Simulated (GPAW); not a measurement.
# puckered GeS monolayer in an electric field

Wanted: the out-of-plane polarisability of puckered GeS monolayer.

Program: GPAW 26.7.0. Level of theory: GPAW, PAW setups; layer in a repeated cell with vacuum, relaxation of atoms and in-plane cell, in the first sound run; inputs show where later runs differ. Results are calculated unless marked as measured.

## (1) Set-up

The cell holds 4 atoms: 2 Ge and 2 S. Its edges and angles: a = 4.470 Å, b = 3.670 Å, c = 16.440 Å, α = 90.0°, β = 90.0°, γ = 90.0°. Vacuum lies along c.

## (2) Relaxation

Forces are removed first; all later runs use this geometry.

The input, run.py:

```python
import json
import numpy as np
from ase import Atoms
from ase.filters import FrechetCellFilter
from ase.optimize import BFGS
from gpaw import GPAW, PW

slab = Atoms(
    ['Ge', 'S', 'S', 'Ge'],
    positions=[
        [0.26820, 0.00000, 7.00000],
        [1.96680, 1.83500, 7.10000],
        [4.20180, 0.00000, 9.34000],
        [2.50320, 1.83500, 9.44000]],
    cell=[[4.47, 0.0, 0.0], [0.0, 3.67, 0.0], [0.0, 0.0, 16.44]],
    pbc=[True, True, True])

slab.calc = GPAW(mode=PW(600), xc='PBE', kpts={'size': (6, 8, 1), 'gamma': True},
                 occupations={'name': 'fermi-dirac', 'width': 0.05}, nbands='200%',
                 convergence={'density': 1e-05}, maxiter=200,
                 symmetry={'tolerance': 1e-3}, txt='slab.txt')
result = {}
# The in-plane cell is free; stress needs a cell that repeats along all three vectors
path = []
opt = BFGS(FrechetCellFilter(slab, mask=[1, 1, 0, 0, 0, 1]), maxstep=0.2)
opt.attach(lambda: path.append((slab.get_potential_energy(), slab.positions.tolist(), slab.get_forces().tolist())))
result['relaxed'] = bool(opt.run(fmax=0.02, steps=45))
result['path'] = path
result['cell'] = slab.cell.tolist()
print('in-plane lattice', slab.cell.cellpar().round(4)[[0, 1, 5]])
energy = slab.get_potential_energy()
fermi = slab.calc.get_fermi_level()
v = slab.calc.get_electrostatic_potential().mean((0, 1)) - fermi
n = slab.calc.get_pseudo_density().mean((0, 1))
L = slab.cell[2, 2]
z = np.arange(len(v)) * L / len(v)
low, high = slab.positions[:, 2].min(), slab.positions[:, 2].max()
below, above = np.interp([low - 4.8, high + 4.8], z, v)
slopes = [np.interp(x, z, np.gradient(v, z)) for x in (low - 4.8, high + 4.8)]
eps = np.array([[slab.calc.get_eigenvalues(k, s) for k in range(len(slab.calc.get_ibz_k_points()))]
                for s in range(slab.calc.get_number_of_spins())]) - fermi
top, bottom = eps[eps < 0].max(), eps[eps > 0].min()
dipole = slab.get_dipole_moment()[2]
print(f'energy {energy:.4f} eV, Fermi level {fermi:.4f} eV, dipole {dipole:.5f} e A')
print(f'potential 4.8 A off the faces, from the Fermi level: lower {below:.4f} eV, upper {above:.4f} eV')
print(f'slope of the potential there: lower {slopes[0]:.5f}, upper {slopes[1]:.5f} eV/A')
print(f'nearest levels on the mesh: {top:.4f} and {bottom:.4f} eV')
print('magnetic moment', round(slab.get_magnetic_moment(), 3))
result.update(energy=energy, fermi=fermi, dipole=dipole, below=below, above=above, slopes=slopes, edges=[top, bottom],
              z=z.tolist(), v=v.tolist(), n=n.tolist(), positions=slab.positions.tolist(),
              forces=slab.get_forces(apply_constraint=False).tolist(), moments=slab.get_magnetic_moments().tolist())
json.dump(result, open('result.json', 'w'))
```

Launch:

```console
$ OMP_NUM_THREADS=1 OPENBLAS_NUM_THREADS=1 python run.py
```

What it wrote:

```text
Step          Energy          fmax
BFGS:    0      -18.157727        0.192053
BFGS:    1      -18.159692        0.172957
BFGS:    2      -18.166504        0.094578
BFGS:    3      -18.166922        0.086806
BFGS:    4      -18.171212        0.078979
BFGS:    5      -18.171496        0.073133
BFGS:    6      -18.172218        0.041867
BFGS:    7      -18.172466        0.018328
in-plane lattice [ 4.4257  3.6661 90.    ]
energy -18.1725 eV, Fermi level -0.9446 eV, dipole 0.00103 e A
potential 4.8 A off the faces, from the Fermi level: lower 4.2011 eV, upper 4.2011 eV
slope of the potential there: lower -0.00026, upper 0.00027 eV/A
nearest levels on the mesh: -0.8927 and 0.8673 eV
magnetic moment 0.0
```

Run time: 5.8 min. Hardware: 1 thread of Arm Neoverse V2, shared host; peak memory 0.41 GiB.

Numbers from this step:

* dipole along the normal: 0.001031 e·Å
* levels nearest the Fermi level on the mesh: -0.8927, 0.8673 eV from the Fermi level

Table of electrostatic potential energy of an electron (without an applied field's), less the Fermi level, planar mean by z:

```
z (Å)  electrostatic potential energy of an electron (without an applied field's), less the Fermi level, planar mean (eV)
  0.0                                                                                                                4.20
  0.5                                                                                                                4.20
  1.0                                                                                                                4.20
  1.5                                                                                                                4.20
  2.0                                                                                                                4.20
  2.5                                                                                                                4.20
  3.0                                                                                                                4.20
  3.5                                                                                                                4.20
  4.0                                                                                                                4.19
  4.5                                                                                                                4.17
  5.0                                                                                                                4.06
  5.5                                                                                                                3.60
  6.0                                                                                                                1.66
  6.5                                                                                                               -5.87
  7.0                                                                                                               -19.1
  7.5                                                                                                               -8.89
  8.0                                                                                                               0.258
  8.5                                                                                                              -0.244
  9.0                                                                                                               -10.8
  9.5                                                                                                               -18.2
 10.0                                                                                                               -4.45
 10.5                                                                                                                2.05
 11.0                                                                                                                3.70
 11.5                                                                                                                4.08
 12.0                                                                                                                4.17
 12.5                                                                                                                4.19
 13.0                                                                                                                4.20
 13.5                                                                                                                4.20
 14.0                                                                                                                4.20
 14.5                                                                                                                4.20
 15.0                                                                                                                4.20
 15.5                                                                                                                4.20
 16.0                                                                                                                4.20
```

Pseudo valence density, planar mean against z:

z (Å), pseudo valence density, planar mean (e/Å³) and a bar from the least value:
```
     0.00      0.000 
     0.51      0.000 
     0.86      0.000 
     1.37      0.000 
     1.71      0.000 
     2.23      0.000 
     2.57      0.000 
     3.08      0.000 
     3.60      0.000 
     3.94      0.000 
     4.45      0.001 
     4.79      0.004 
     5.31      0.016 #
     5.65      0.043 ####
     6.17      0.171 ###############
     6.68      0.308 ##########################
     7.02      0.217 ###################
     7.54      0.351 ##############################
     7.88      0.228 ####################
     8.39      0.190 ################
     8.73      0.288 #########################
     9.25      0.293 #########################
     9.59      0.240 ####################
    10.10      0.251 #####################
    10.62      0.070 ######
    10.96      0.026 ##
    11.47      0.006 #
    11.82      0.002 
    12.33      0.000 
    12.67      0.000 
    13.19      0.000 
    13.70      0.000 
    14.04      0.000 
    14.56      0.000 
    14.90      0.000 
    15.41      0.000 
    15.76      0.000 
    16.27      0.000
```

The relaxation lowered the energy of the cell by 0.0147 eV (energies extrapolated to zero smearing; the optimiser's log prints free energies). The largest force left on a free atom is 0.018 eV/Å.

## (3) The slab's potential

The work function is the vacuum plateau of the electrostatic potential less the Fermi level; a dipole layer lets the two faces have plateaus of their own.

This step: GPAW, PAW setups; slab in vacuum (GPAW 26.7.0).

The cell differs from the one that the last finished run ended in (c 16.440 → 16.560 Å).

run.py, as its differences from that of step 2:

```diff
@@ -3,4 +3,2 @@
 from ase import Atoms
-from ase.filters import FrechetCellFilter
-from ase.optimize import BFGS
 from gpaw import GPAW, PW
@@ -10,22 +8,15 @@
     positions=[
-        [0.26820, 0.00000, 7.00000],
-        [1.96680, 1.83500, 7.10000],
-        [4.20180, 0.00000, 9.34000],
-        [2.50320, 1.83500, 9.44000]],
-    cell=[[4.47, 0.0, 0.0], [0.0, 3.67, 0.0], [0.0, 0.0, 16.44]],
-    pbc=[True, True, True])
+        [0.28210, 0.00000, 7.00000],
+        [1.93072, 1.83303, 7.20259],
+        [4.14356, 0.00000, 9.35780],
+        [2.49495, 1.83303, 9.56041]],
+    cell=[[4.42568, 0.0, 0.0], [-0.0, 3.66606, 0.0], [0.0, 0.0, 16.5604]],
+    pbc=[True, True, False])
 
-slab.calc = GPAW(mode=PW(600), xc='PBE', kpts={'size': (6, 8, 1), 'gamma': True},
+slab.calc = GPAW(mode=PW(400), xc='PBE', kpts={'size': (6, 8, 1), 'gamma': True},
                  occupations={'name': 'fermi-dirac', 'width': 0.05}, nbands='200%',
                  convergence={'density': 1e-05}, maxiter=200,
+                 poissonsolver={'dipolelayer': 'xy'},
                  symmetry={'tolerance': 1e-3}, txt='slab.txt')
 result = {}
-# The in-plane cell is free; stress needs a cell that repeats along all three vectors
-path = []
-opt = BFGS(FrechetCellFilter(slab, mask=[1, 1, 0, 0, 0, 1]), maxstep=0.2)
-opt.attach(lambda: path.append((slab.get_potential_energy(), slab.positions.tolist(), slab.get_forces().tolist())))
-result['relaxed'] = bool(opt.run(fmax=0.02, steps=45))
-result['path'] = path
-result['cell'] = slab.cell.tolist()
-print('in-plane lattice', slab.cell.cellpar().round(4)[[0, 1, 5]])
 energy = slab.get_potential_energy()
```

What it wrote:

```text
energy -18.1448 eV, Fermi level -0.9693 eV, dipole 0.00103 e A
potential 4.8 A off the faces, from the Fermi level: lower 4.2022 eV, upper 4.2021 eV
slope of the potential there: lower -0.00026, upper 0.00026 eV/A
nearest levels on the mesh: -0.8919 and 0.8691 eV
magnetic moment 0.0
```

Elapsed: 29 s, on 1 thread; peak memory 0.22 GiB.

This step gave:

```yaml
dipole_along_the_normal: 0.001035 e·Å
levels_nearest_the_fermi_level_on_the_mesh: -0.8919, 0.8691 eV from the Fermi level
upper_work_function: 4.202 eV
lower_work_function: 4.202 eV
upper_ionisation_energy: 5.094 eV
```

Table of electrostatic potential energy of an electron (without an applied field's), less the Fermi level, planar mean by z:

```
z (Å)  electrostatic potential energy of an electron (without an applied field's), less the Fermi level, planar mean (eV)
    0                                                                                                                4.20
    1                                                                                                                4.20
    2                                                                                                                4.20
    3                                                                                                                4.20
    4                                                                                                                4.20
    5                                                                                                                4.09
    6                                                                                                                2.07
    7                                                                                                               -18.1
    8                                                                                                              -0.259
    9                                                                                                               -8.85
   10                                                                                                               -5.91
   11                                                                                                                3.60
   12                                                                                                                4.17
   13                                                                                                                4.20
   14                                                                                                                4.20
   15                                                                                                                4.20
   16                                                                                                                4.20
```

The pseudo valence density, planar mean by z:

z (Å), pseudo valence density, planar mean (e/Å³) and a bar from the least value:
```
     0.00      0.000 
     0.62      0.000 
     1.04      0.000 
     1.66      0.000 
     2.28      0.000 
     2.90      0.000 
     3.31      0.000 
     3.93      0.000 
     4.55      0.001 
     5.18      0.009 #
     5.59      0.030 ##
     6.21      0.165 #############
     6.83      0.273 ######################
     7.25      0.289 #######################
     7.87      0.251 ####################
     8.49      0.196 ################
     9.11      0.370 ##############################
     9.52      0.213 #################
    10.14      0.261 #####################
    10.76      0.055 ####
    11.18      0.017 #
    11.80      0.003 
    12.42      0.000 
    13.04      0.000 
    13.46      0.000 
    14.08      0.000 
    14.70      0.000 
    15.32      0.000 
    15.73      0.000 
    16.35      0.000
```

The layer is gapped, so the Fermi level lies somewhere inside the gap, set by smearing and numerics, and these work functions are no property of the material; the band edges below the vacuum level are. The potential is flat to 2.6e-4 eV/Å where it is read, so the vacuum is wide enough.

## (4) Field on

A uniform field along the normal polarises the slab; the atoms stay fixed, so this is the electronic response alone.

run.py, as its differences from that of step 3:

```diff
@@ -4,2 +4,3 @@
 from gpaw import GPAW, PW
+from gpaw.external import ConstantElectricField
 
@@ -19,2 +20,3 @@
                  poissonsolver={'dipolelayer': 'xy'},
+                 external=ConstantElectricField(-0.2, [0, 0, 1]),
                  symmetry={'tolerance': 1e-3}, txt='slab.txt')
```

What it wrote:

```text
energy -18.1536 eV, Fermi level -0.9705 eV, dipole -0.08706 e A
potential 4.8 A off the faces, from the Fermi level: lower 3.7187 eV, upper 4.6900 eV
slope of the potential there: lower -0.00032, upper 0.00022 eV/A
nearest levels on the mesh: -0.8926 and 0.8680 eV
magnetic moment 0.0
```

Run time: 35 s. Hardware: 1 thread; peak memory 0.24 GiB.

This step gave:

```yaml
dipole_along_the_normal: -0.08706 e·Å
levels_nearest_the_fermi_level_on_the_mesh: -0.8926, 0.8680 eV from the Fermi level
potential_below_the_slab_the_applied_field_s_own_ramp_left_out: 3.719 eV from the Fermi level
potential_above_the_slab_the_applied_field_s_own_ramp_left_out: 4.690 eV from the Fermi level
```

Table of electrostatic potential energy of an electron (without an applied field's), less the Fermi level, planar mean by z:

z (Å), electrostatic potential energy of an electron (without an applied field's), less the Fermi level, planar mean (eV) and a bar from the least value:
```
        0        4.2 #############################
        1        3.7 #############################
        2        3.7 #############################
        3        3.7 #############################
        4        3.7 #############################
        5        3.6 #############################
        6        1.7 ##########################
        7      -18.4 
        8       -0.3 #######################
        9       -8.7 #############
       10       -5.6 #################
       11        4.1 #############################
       12        4.7 ##############################
       13        4.7 ##############################
       14        4.7 ##############################
       15        4.7 ##############################
       16        4.7 ##############################
```

Force by atom:

```
atom  x (eV/Å)  y (eV/Å)  z (eV/Å)    size
 Ge1    0.0028    0.0000   -0.0322  0.0323
  S2    0.0086    0.0000    0.0592  0.0599
  S3   -0.0247    0.0000    0.0363  0.0439
 Ge4    0.0128    0.0000   -0.0630  0.0643
```

The dipole is now -0.0871 e Å, against 0.0010 in the run without a field.

(Part 1 of 3 ends here.)

[Logs are printed without paths, hosts, clocks, repeated set-up lines and the standing remarks that a program may print on its own settings, such as how far it seeks lower states.]

[Hosts, paths, dates, database ids (printed as entryN), source tags and the programs' standing remarks are cut or masked in the printed files.]
